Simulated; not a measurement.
# 3-layer F-CC-F chair (AA) in a perpendicular field, part 2 of 2

Aim: how the 3-layer F-CC-F chair (AA) screens a field along its normal, and what the field does to its bands. A positive field points along +c.

Plane-wave DFT, PBE-D3(BJ), built-in PAW.

So far, gap on the k-mesh (eV): step 2 (relaxation) 3.04.

## (3) Single point, field 0, start network

A sawtooth potential applies the field, turning back in the middle of the vacuum. With the dipole correction the typed value is the field outside the slab. The induced dipole is small, so the SCF threshold is tight.

The cell differs from the one that the last finished run ended in (c 60.800 → 33.104 Å).

input.yaml

```yaml
crystal:
  lattice:
    - [2.5976993995, 0.0, 0.0]
    - [-1.2988496997, 2.2496736713, 0.0]
    - [0.0, 0.0, 33.1038315664]
  atoms:
    - { symbol: F, position: [0.6666666667, 0.3333333333, 0.2718718521] }
    - { symbol: C, position: [0.6666666667, 0.3333333333, 0.3133002499] }
    - { symbol: C, position: [0.3333333333, 0.6666666667, 0.3281673193] }
    - { symbol: F, position: [0.3333333333, 0.6666666667, 0.3695863682] }
    - { symbol: F, position: [0.6666666667, 0.3333333333, 0.4511497508] }
    - { symbol: C, position: [0.6666666667, 0.3333333333, 0.4925680578] }
    - { symbol: C, position: [0.3333333333, 0.6666666667, 0.5074319422] }
    - { symbol: F, position: [0.3333333333, 0.6666666667, 0.5488502492] }
    - { symbol: F, position: [0.6666666667, 0.3333333333, 0.6304136318] }
    - { symbol: C, position: [0.6666666667, 0.3333333333, 0.6718326807] }
    - { symbol: C, position: [0.3333333333, 0.6666666667, 0.6866997501] }
    - { symbol: F, position: [0.3333333333, 0.6666666667, 0.7281281479] }
kpoints:
  mp_grid: { grid: [24, 24, 1] }
  band_path:
    path: [[0, 0, 0], [0.5, 0, 0], [0.33333333, 0.33333333, 0], [0, 0, 0]]
    npoints: 16
hamiltonian:
  xc: pbe
  dispersion: d3bj
scf:
  occupations: { method: fermi_dirac, width: 0.02585 }
  convergence: { dr2_threshold: 1.0e-10 }
efield:
  axis: 3
  dipole_correction: true
  ramp_position: 0.97
  ramp_width: 0.06
  amplitude: 0
output:
  dos: { projected: true, e_range: [-6, 5] }
  write_potential: true
  write_density: true
  volumetric_format: npy
  elf: true
```

On the command line:

```sh
$ dft run input.yaml --threads 4 --pin off --max-ram 8192MiB --backend cpu --events-out ev --progress --plain --runs-dir out
```

Numbers of over 12 decimals in the logs are rounded to 6 here.

The program printed:

```text
[...]
Crystal: 12 atoms, lattice volume = 193.458 Å³
Basis set: ecut = 420 eV, 3885 PW (Γ)
Bands: 45, of which v1, the nominal top of the filled ones, is band 33 counted from 1 (32 counted from 0)
Symmetry: 6 space group operations
k-points: 61 of 576 (time reversal used)
[...]
SCF iter   1: F=—  HF=-6349.934864 eV  |F-HF|=—  |Δ(HF+E_count)|=         —  Δρ=6.68e-3  dr2=3.55e-2  ethr=1.77e-3  p=0.000 e·Å  D=1.07e-13 V/Å  ΔV_dip=-0.00 eV  dr2_dipole=2.70e-7  V_vac-E_F(+/−)=6.00/6.00 eV  ⟨swp⟩=8.5  Hψ=13672  notcnv=0  defer=40
efield: sawtooth ramp at fractional position 0.9700 (set: `efield.ramp_position`, or a place that a band, a saddle search or an elastic batch's reference lends), width 0.0600; the density the first Hamiltonian is built on has a dipole p = 0.000 e·Å; the dipole correction subtracts the counter field D = 1.07e-13 V/Å, which shifts the + side's vacuum level by -0.00 eV against the − side's; the planar-averaged density in the ramp window peaks in size at 1.6e-5 e/Å³
[...]
SCF iter   2: F=—  HF=-6349.930278 eV  |F-HF|=—  |Δ(HF+E_count)|=   4.59e-3  Δρ=2.93e-3  dr2=8.62e-3  ethr=5.38e-5  p=-0.000 e·Å  D=-1.66e-4 V/Å  ΔV_dip=0.01 eV  dr2_dipole=1.75e-7  V_vac-E_F(+/−)=6.09/6.09 eV  ⟨swp⟩=3.0  Hψ=5554  notcnv=0  defer=294
[...]
SCF iter  10: F=-6349.930112 eV  HF=-6349.930112 eV  |F-HF|=1.11e-10  |Δ(HF+E_count)|=  1.65e-10  Δρ=2.57e-7  dr2=7.51e-11  ethr=1.00e-12  p=-0.000 e·Å  D=-1.95e-7 V/Å  ΔV_dip=0.00 eV  dr2_dipole=1.49e-12  V_vac-E_F(+/−)=6.14/6.14 eV  ⟨swp⟩=13.7  Hψ=13107  notcnv=0
SCF 1 converged in 10 iterations: F = -6349.930112 eV  dr2 = 7.51e-11
[...]
NSCF: frozen V_eff on 49 k-points
efield: sawtooth ramp at fractional position 0.9700 (kept from the solve that this one continues, or follows in the run), width 0.0600; the density the first Hamiltonian is built on has a dipole p = -0.000 e·Å; the dipole correction subtracts the counter field D = -1.95e-7 V/Å, which shifts the + side's vacuum level by +0.00 eV against the − side's; the planar-averaged density in the ramp window peaks in size at 1.9e-5 e/Å³
[...]
SCF converged after 10 iterations
Free energy (F): -6349.930112 eV
[...]
Internal energy: -6349.930112 eV  (E = F + TS)
E sigma→0 (E₀):  -6349.930112 eV
Fermi energy:    0.450334 eV
Dipole field:    D = 0.000001 V/Å  (p = 0.000002 e·Å, saw-weighted, corrected)
Work function:   Φ+ = 6.1441 eV   Φ− = 6.1435 eV
Levels:          The Fermi level and band energies are counted from a zero that moves with the ramp; work functions are not
[...]
--- Band table (eV; the first three rows and the last of 61) ---
  k-point 0: bands = [... 29 lower, -1.1012, -1.1012, -1.0977, -1.0977, 1.9468, 2.1261, 2.3340, 6.2707, ... 8 higher]
  k-point 1: bands = [... 29 lower, -1.2244, -1.1512, -1.1456, -1.1417, 2.0499, 2.2301, 2.4397, 6.2935, ... 8 higher]
  k-point 2: bands = [... 29 lower, -1.5600, -1.2741, -1.2671, -1.2622, 2.3164, 2.4955, 2.7058, 6.3404, ... 8 higher]
  k-point 60: bands = [... 29 lower, -4.7199, -4.1556, -4.1040, -4.0564, 7.8116, 7.8116, 7.8520, 7.8520, ... 8 higher]
```

Run time: 47 s. Hardware: 4 threads of Intel Xeon at 2.50GHz (Skylake/Cascade Lake), shared host; peak memory 0.87 GiB.

This step gave:

| Item | Value |
| --- | --- |
| dipole along the normal | 1.58e-6 e·Å |
| gap along the path | 3.044 eV |
| smallest direct gap along the path | 3.044 eV |
| ionisation energy, upper face | 7.692 eV |
| electron affinity, upper face | 4.648 eV |
| gap, the smaller of path and mesh | 3.044 eV |

Running mean over a fixed 2.5 Å (it still follows the layers) of the planar mean; the ramp of the sawtooth is left out. The electron's electrostatic potential energy less the Fermi level by z:

```tsv
z (Å)	electron's electrostatic potential energy less the Fermi level (eV)
4	6.14
5	6.14
6	6.14
7	6.05
8	2.76
9	-2.26
10	-10.7
11	-10.7
12	-4.57
13	1.60
14	2.11
15	-2.86
16	-10.7
17	-10.8
18	-3.90
19	1.81
20	1.92
21	-3.51
22	-10.8
23	-10.8
24	-3.22
25	2.28
26	5.98
27	6.14
28	6.14
29	6.14
```

The density of states has structure finer than the step of the table below, so its rows give means over 0.5 eV, whole bins alone (the curve runs from -6 to 3.48 eV). Peaks (eV: height): -5.50: 21.3, -5.12: 17.8, -2.99: 6.64.

Table of density of states by energy, zero at the Fermi level of the run, which the smearing sets inside the gap; means over each step:

```tsv
energy (eV)	density of states (states/eV a cell)
-5.5	10.1
-5.0	11.6
-4.5	3.71
-4.0	2.87
-3.5	3.28
-3.0	4.49
-2.5	2.45
-2.0	1.56
-1.5	0.451
-1.0	0
-0.5	0
0.0	0
0.5	0
1.0	0
1.5	0.0701
2.0	0.424
2.5	0.666
3.0	0.984
```

Projected DOS per atom over height of the atomic layer and energy from the Fermi level. Layers: F C C F F C C F F C C F from below.

Values in states/eV, 22 rows by 12 columns, each cell a mean:
```
0.07 0.15 0.14 0.07 0.07 0.15 0.15 0.07 0.07 0.14 0.15 0.07
0.05 0.10 0.10 0.05 0.05 0.10 0.10 0.05 0.05 0.10 0.10 0.05
0.04 0.07 0.07 0.04 0.03 0.07 0.07 0.03 0.04 0.07 0.07 0.04
0.02 0.05 0.05 0.02 0.02 0.04 0.04 0.02 0.02 0.05 0.05 0.02
0.01 0.01 0.01 0.01 0.01 0.01 0.01 0.01 0.01 0.01 0.01 0.01
0.00 0.00 0.00 0.00 0.00 0.00 0.00 0.00 0.00 0.00 0.00 0.00
0.00 0.00 0.00 0.00 0.00 0.00 0.00 0.00 0.00 0.00 0.00 0.00
0.00 0.00 0.00 0.00 0.00 0.00 0.00 0.00 0.00 0.00 0.00 0.00
0.00 0.00 0.00 0.00 0.00 0.00 0.00 0.00 0.00 0.00 0.00 0.00
0.00 0.00 0.00 0.00 0.00 0.00 0.00 0.00 0.00 0.00 0.00 0.00
0.00 0.00 0.00 0.00 0.00 0.00 0.00 0.00 0.00 0.00 0.00 0.00
0.02 0.03 0.03 0.02 0.02 0.03 0.03 0.02 0.02 0.03 0.03 0.02
0.11 0.13 0.13 0.11 0.11 0.13 0.13 0.11 0.11 0.13 0.13 0.11
0.19 0.15 0.15 0.19 0.18 0.15 0.15 0.18 0.19 0.15 0.15 0.19
0.37 0.21 0.22 0.37 0.37 0.21 0.21 0.37 0.37 0.22 0.21 0.37
0.49 0.22 0.22 0.49 0.49 0.22 0.22 0.49 0.49 0.22 0.22 0.49
0.38 0.13 0.13 0.38 0.38 0.13 0.13 0.38 0.38 0.13 0.13 0.38
0.37 0.10 0.10 0.37 0.37 0.10 0.10 0.37 0.37 0.10 0.10 0.37
0.47 0.08 0.08 0.47 0.46 0.08 0.08 0.46 0.47 0.08 0.08 0.47
1.64 0.13 0.13 1.64 1.63 0.13 0.13 1.63 1.64 0.13 0.13 1.64
1.99 0.19 0.19 1.99 1.96 0.18 0.18 1.96 1.99 0.19 0.19 1.99
0.68 0.11 0.11 0.68 0.72 0.11 0.11 0.72 0.68 0.11 0.11 0.68
```
Columns: height of the atomic layer (Å) from 9 to 24.1 (not evenly spaced); rows upwards: energy from the Fermi level (eV) from -5.96 to 3.49.

The electronic bands at the labelled points (eV, zero at the Fermi level of the run, which the smearing sets inside the gap):

```tsv
point	band 30	band 31	band 32	band 33	band 34	band 35	band 36	band 37
Γ	-1.55	-1.55	-1.55	-1.55	1.50	1.68	1.88	5.82
halfway	-4.00	-2.47	-2.45	-2.44	3.19	3.29	3.40	6.20
M	-5.11	-3.00	-2.98	-2.96	3.89	3.90	3.92	7.19
halfway	-5.22	-3.77	-3.74	-3.72	5.81	5.84	5.87	7.50
K	-5.17	-4.61	-4.55	-4.51	7.36	7.36	7.40	7.40
halfway	-4.04	-3.09	-3.07	-3.05	4.01	4.12	4.25	7.25
Γ	-1.55	-1.55	-1.55	-1.55	1.50	1.68	1.88	5.82
```

Electrostatic potential energy in the ca plane at fractional y = 0.333, with atoms of F and C within 0.2 Å of it. With pseudopotentials it is smooth inside the atoms' cores, unlike the true potential.

Ten even steps from '0' (-50 eV) to '9' (7 eV), each cell a mean:
```
99999999999999999998567546889999999865764578
99999999999999999984115102789999999621330058
99999999999999999982003000689999999410210048
99999999999999999995226203789999999722441168
99999999999999999998778656889999999977875678
99999999999999999999999877788899999999988778
99999999999999999999999887788899999999988778
99999999999999999999998877789999999999988778
```
Columns run along c (16.0 Å, from fractional 0.05 to 0.53 of the cell; values clipped at the 3rd and 97th percentile), rows up along a (2.6 Å). Atoms in or near the plane, at fractional coordinates: F at (0.27, 0.67), C at (0.31, 0.67), F at (0.45, 0.67), C at (0.49, 0.67).

Valence density in the ca plane at fractional y = 0.333, with atoms of F and C within 0.2 Å of it. It is the smooth field of the valence electrons, not physical close to the nuclei.

Ten steps, logarithmic in the rise over the least value, from '0' (0 e/Å³) to '9' (12 e/Å³), each cell a mean:
```
00000000000000000024654455321210001466445542
00000000000000000037985555311100002689655542
00000000000000000148996555310000002699755542
00000000000000000036875555321110002588655542
00000000000000000014553454322221001355434542
00000000000000000001221244323431000122123443
00000000000000000001111234333432000011123443
00000000000000000002222344323331000122223443
```
Columns run along c (16.0 Å, from fractional 0.05 to 0.53 of the cell), rows up along a (2.6 Å). Atoms in or near the plane, at fractional coordinates: F at (0.27, 0.67), C at (0.31, 0.67), F at (0.45, 0.67), C at (0.49, 0.67).

ELF in the ca plane at fractional y = 0.333, with atoms of F and C within 0.2 Å of it. It is the smooth field of the valence electrons, not physical close to the nuclei.

Values, 5 rows by 16 columns, each cell a mean:
```
0.00 0.00 0.00 0.00 0.00 0.00 0.34 0.77 0.51 0.56 0.13 0.08 0.33 0.77 0.52 0.53
0.00 0.00 0.00 0.00 0.00 0.01 0.40 0.66 0.44 0.35 0.02 0.01 0.40 0.65 0.41 0.34
0.00 0.00 0.00 0.00 0.00 0.00 0.33 0.77 0.51 0.57 0.16 0.11 0.32 0.76 0.52 0.54
0.00 0.00 0.00 0.00 0.00 0.00 0.07 0.25 0.30 0.53 0.50 0.36 0.06 0.24 0.32 0.50
0.00 0.00 0.00 0.00 0.00 0.00 0.07 0.27 0.30 0.53 0.50 0.36 0.07 0.26 0.33 0.51
```
Columns run along c (16.0 Å, from fractional 0.05 to 0.53 of the cell), rows up along a (2.6 Å). Atoms in or near the plane, at fractional coordinates: F at (0.27, 0.67), C at (0.31, 0.67), F at (0.45, 0.67), C at (0.49, 0.67).

The gap is 3.04 eV, with the valence edge 7.69 eV and the conduction edge 4.65 eV under the upper vacuum level.

## (4) Single point, field 0.1 V/Å

input.yaml, as its differences from that of step 3:

```diff
@@ -32,7 +32,6 @@
   dipole_correction: true
-  ramp_position: 0.97
-  ramp_width: 0.06
-  amplitude: 0
+  ramp_position: 0.9477
+  ramp_width: 0.1045
+  amplitude: 0.1
 output:
-  dos: { projected: true, e_range: [-6, 5] }
   write_potential: true
@@ -40,2 +39 @@
   volumetric_format: npy
-  elf: true
```

The program printed:

```text
[...]
Crystal: 12 atoms, lattice volume = 193.458 Å³
Basis set: ecut = 420 eV, 3885 PW (Γ)
Bands: 45, of which v1, the nominal top of the filled ones, is band 33 counted from 1 (32 counted from 0)
Symmetry: 6 space group operations
k-points: 61 of 576 (time reversal used)
[...]
k-point 0: bands = [... 29 lower, -1.1028, -1.1028, -0.8513, -0.8513, 1.8152, 2.1419, 2.4495, 5.7428, ... 8 higher]
  k-point 1: bands = [... 29 lower, -1.2300, -1.1472, -0.9784, -0.8957, 1.9186, 2.2462, 2.5546, 5.7918, ... 8 higher]
  k-point 2: bands = [... 29 lower, -1.5167, -1.3139, -1.2689, -1.0173, 2.1846, 2.5121, 2.8205, 5.9261, ... 8 higher]
  k-point 60: bands = [... 29 lower, -4.4902, -4.3585, -4.1066, -3.8495, 7.5854, 7.6130, 7.8379, 7.8661, ... 8 higher]
[key lines of the parts left out:]
SCF converged after 12 iterations
Free energy (F): -6349.931780 eV
Fermi energy:    0.495470 eV
Dipole field:    D = 0.031203 V/Å  (p = 0.033359 e·Å, saw-weighted, corrected)
```

Elapsed: 50 s, on 4 threads; peak memory 0.85 GiB.

The dipole is 0.0334 e·Å, and the gap 2.666 eV.

## (5) Atoms held, field -0.1 V/Å

input.yaml, as its differences from that of step 4:

```diff
@@ -34,3 +34,3 @@
   ramp_width: 0.1045
-  amplitude: 0.1
+  amplitude: -0.1
 output:
```

The program printed:

```text
[...]
Crystal: 12 atoms, lattice volume = 193.458 Å³
Basis set: ecut = 420 eV, 3885 PW (Γ)
Bands: 45, of which v1, the nominal top of the filled ones, is band 33 counted from 1 (32 counted from 0)
Symmetry: 6 space group operations
k-points: 61 of 576 (time reversal used)
[...]
k-point 0: bands = [... 29 lower, -1.1031, -1.1031, -0.8515, -0.8515, 1.8149, 2.1417, 2.4493, 5.7428, ... 8 higher]
  k-point 1: bands = [... 29 lower, -1.2302, -1.1474, -0.9787, -0.8959, 1.9184, 2.2460, 2.5544, 5.7917, ... 8 higher]
  k-point 2: bands = [... 29 lower, -1.5169, -1.3141, -1.2691, -1.0175, 2.1844, 2.5119, 2.8203, 5.9260, ... 8 higher]
  k-point 60: bands = [... 29 lower, -4.4904, -4.3588, -4.1068, -3.8497, 7.5852, 7.6128, 7.8376, 7.8658, ... 8 higher]
[key lines of the parts left out:]
SCF converged after 12 iterations
Free energy (F): -6349.931780 eV
Fermi energy:    0.495242 eV
Dipole field:    D = -0.031203 V/Å  (p = -0.033359 e·Å, saw-weighted, corrected)
```

The job ended after 53 s (4 threads; peak memory 0.84 GiB; 2.7 min of CPU time).

The dipole is -0.0334 e·Å, and the gap 2.666 eV.

## (6) Atoms held, field 0.2 V/Å

input.yaml, as its differences from that of step 5:

```diff
@@ -34,3 +34,3 @@
   ramp_width: 0.1045
-  amplitude: -0.1
+  amplitude: 0.2
 output:
```

The program printed:

```text
[...]
Crystal: 12 atoms, lattice volume = 193.458 Å³
Basis set: ecut = 420 eV, 3885 PW (Γ)
Bands: 45, of which v1, the nominal top of the filled ones, is band 33 counted from 1 (32 counted from 0)
Symmetry: 6 space group operations
k-points: 61 of 576 (time reversal used)
[...]
k-point 0: bands = [... 29 lower, -1.1026, -1.1026, -0.6014, -0.6014, 1.5903, 2.1477, 2.6669, 5.1199, ... 8 higher]
  k-point 1: bands = [... 29 lower, -1.2297, -1.1469, -0.7285, -0.6458, 1.6939, 2.2521, 2.7716, 5.1709, ... 8 higher]
  k-point 2: bands = [... 29 lower, -1.5650, -1.2686, -1.0639, -0.7673, 1.9596, 2.5182, 3.0375, 5.3210, ... 8 higher]
  k-point 60: bands = [... 29 lower, -4.3213, -4.2182, -4.1054, -3.6010, 7.3233, 7.3789, 7.8235, 7.8800, ... 8 higher]
[key lines of the parts left out:]
SCF converged after 12 iterations
Free energy (F): -6349.936784 eV
Fermi energy:    0.508017 eV
Dipole field:    D = 0.062405 V/Å  (p = 0.066718 e·Å, saw-weighted, corrected)
```

Run time: 55 s. Hardware: 4 threads; peak memory 0.85 GiB.

The dipole is 0.0667 e·Å, and the gap 2.192 eV.

## (7) Single point, field 0.3 V/Å

input.yaml, as its differences from that of step 6:

```diff
@@ -32,5 +32,5 @@
   dipole_correction: true
-  ramp_position: 0.9477
-  ramp_width: 0.1045
-  amplitude: 0.2
+  ramp_position: 0.9456
+  ramp_width: 0.1089
+  amplitude: 0.3
 output:
```

The program printed:

```text
[...]
Crystal: 12 atoms, lattice volume = 193.458 Å³
Basis set: ecut = 420 eV, 3885 PW (Γ)
Bands: 45, of which v1, the nominal top of the filled ones, is band 33 counted from 1 (32 counted from 0)
Symmetry: 6 space group operations
k-points: 61 of 576 (time reversal used)
[...]
k-point 0: bands = [... 29 lower, -1.1029, -1.1029, -0.3522, -0.3522, 1.3480, 2.1480, 2.9038, 4.4606, ... 8 higher]
  k-point 1: bands = [... 29 lower, -1.2300, -1.1473, -0.4792, -0.3965, 1.4517, 2.2524, 3.0084, 4.5121, ... 8 higher]
  k-point 2: bands = [... 29 lower, -1.5652, -1.2688, -0.8144, -0.5180, 1.7171, 2.5186, 3.2743, 4.6653, ... 8 higher]
  k-point 60: bands = [... 29 lower, -4.1041, -4.0981, -3.9451, -3.3510, 7.0591, 7.1429, 7.8083, 7.8930, ... 8 higher]
[key lines of the parts left out:]
SCF converged after 13 iterations
Free energy (F): -6349.945124 eV
Fermi energy:    0.511509 eV
Dipole field:    D = 0.093613 V/Å  (p = 0.100083 e·Å, saw-weighted, corrected)
```

Elapsed: 51 s, on 4 threads; peak memory 0.85 GiB; 2.7 min of CPU time.

The dipole is 0.100 e·Å, and the gap 1.700 eV.

## (8) Response, atoms held

This step: plane-wave DFT, PBE-D3(BJ), built-in PAW; response to a field along the normal, atoms held.

The dipoles give the slope, and the difference of two potentials shows where the field is screened.

Numbers from this step:

| Item | Value |
| --- | --- |
| equivalent conductor thickness p/(ε₀AE) | 10.33 Å |
| distance between the outer atoms | 15.10 Å |

Dipole of the cell against applied field:

```tsv
applied field (V/Å)	dipole of the cell (e·Å)
-0.100	-0.0334
0.000	1.6e-6
0.100	0.0334
0.200	0.0667
0.300	0.100
```

Local field over the applied field, running mean. From the potentials at -0.1 and 0.1 V/Å; running mean over 2.8 Å. The local field over applied field by z:

```tsv
z (Å)	local field over applied field
5	1.000
6	0.997
7	0.949
8	0.723
9	0.462
10	0.241
11	0.231
12	0.387
13	0.604
14	0.621
15	0.439
16	0.238
17	0.233
18	0.407
19	0.612
20	0.616
21	0.419
22	0.235
23	0.236
24	0.429
25	0.695
26	0.934
27	0.996
28	1.000
```

The induced electron density oscillates, so the rows of the table below give means over windows of 1 Å about each position, cut where the curve ends. Its first 14 maxima inside the range that stand out by 2 % of the span (Å: e/Å³ per V/Å): 8.5: 0.00457, 9.3: 0.00143, 10.3: 0.00432, 11.5: 0.00115, 12.2: -4.5e-5, 14.4: 0.00452, 15.2: 0.00139, 16.3: 0.00432, 17.5: 0.00115, 18.1: -2.8e-4, 20.5: 0.00451, 21.2: 0.00122, 22.2: 0.00449, 23.4: 0.00120. Its first 14 minima: 9.0: 1.2e-4, 9.7: -0.00120, 10.9: -0.00449, 11.9: -0.00122, 12.7: -0.00451, 15.0: 2.8e-4, 15.6: -0.00115, 16.8: -0.00432, 17.9: -0.00139, 18.7: -0.00452, 20.9: 4.5e-5, 21.6: -0.00115, 22.8: -0.00432, 23.8: -0.00143.

Electrons, planar mean, per unit field. Table of induced electron density by z; means over each step:

z (Å), induced electron density (e/Å³ per V/Å) and a bar from the least value:
```
        5    0.00000 ################
        6    0.00001 ################
        7    0.00016 #################
        8    0.00230 #############################
        9    0.00170 ##########################
       10    0.00108 ######################
       11   -0.00128 #########
       12   -0.00055 #############
       13   -0.00290 
       14    0.00221 ############################
       15    0.00139 ########################
       16    0.00126 #######################
       17   -0.00135 #########
       18   -0.00088 ###########
       19   -0.00265 #
       20    0.00250 ##############################
       21    0.00107 ######################
       22    0.00136 ########################
       23   -0.00134 #########
       24   -0.00120 #########
       25   -0.00268 #
       26   -0.00023 ###############
       27   -0.00001 ################
       28    0.00000 ################
```

The smaller of the gaps on the path and on the k-mesh, counted as 0 under 0.03 eV; in a wide-gap layer a fall can come from a state in the tilted vacuum. Gap against applied field:

```tsv
applied field (V/Å)	gap (eV)
-0.100	2.67
0.000	3.04
0.100	2.67
0.200	2.19
0.300	1.70
```

By hand: between -0.1 and 0.1 V/Å the dipole changes by 0.06672 e·Å, a slope of 0.3336 e·Å²/V. A perfect conductor of thickness t has p = ε₀AEt, so t = 180.95 × 0.3336 / 5.844 = 10.33 Å (e/ε₀ = 180.95 V·Å, A in Å²).

The induced dipole is that of a conductor 10.33 Å thick.

## (9) Results

| Quantity | Value |
| --- | --- |
| gap without field | 3.04 eV |
| ionisation energy, upper face | 7.69 eV |
| electron affinity, upper face | 4.65 eV |
| equivalent conductor thickness, atoms held | 10.3 Å |

**Reading.** The induced dipole equals that of a perfect conductor 10.33 Å thick, while the outer atoms lie 15.10 Å apart; an out-of-plane ε follows only once a thickness t is chosen, by 1 − 1/ε = 10.33 Å / t. The gap goes from 3.04 eV to 1.70 eV at 0.3 V/Å. In a field the lowest empty level of a wide-gap layer can be a state in the vacuum, whose place depends on the cell. With the field reversed the gap is 2.67 eV at -0.1 V/Å. Semilocal functionals give gaps that are too small, and excitons are not included.

[Logs are printed without paths, hosts, clocks, repeated set-up lines and the standing remarks that a program may print on its own settings, such as how far it seeks lower states.]

[Hosts, paths, dates, database ids (printed as entryN), source tags and the programs' standing remarks are cut or masked in the printed files.]

[Maps of the electrostatic potential energy from the program leave out the sawtooth potential of an applied field or a dipole correction, so their vacuum need not be flat; planar profiles and work functions include it.]
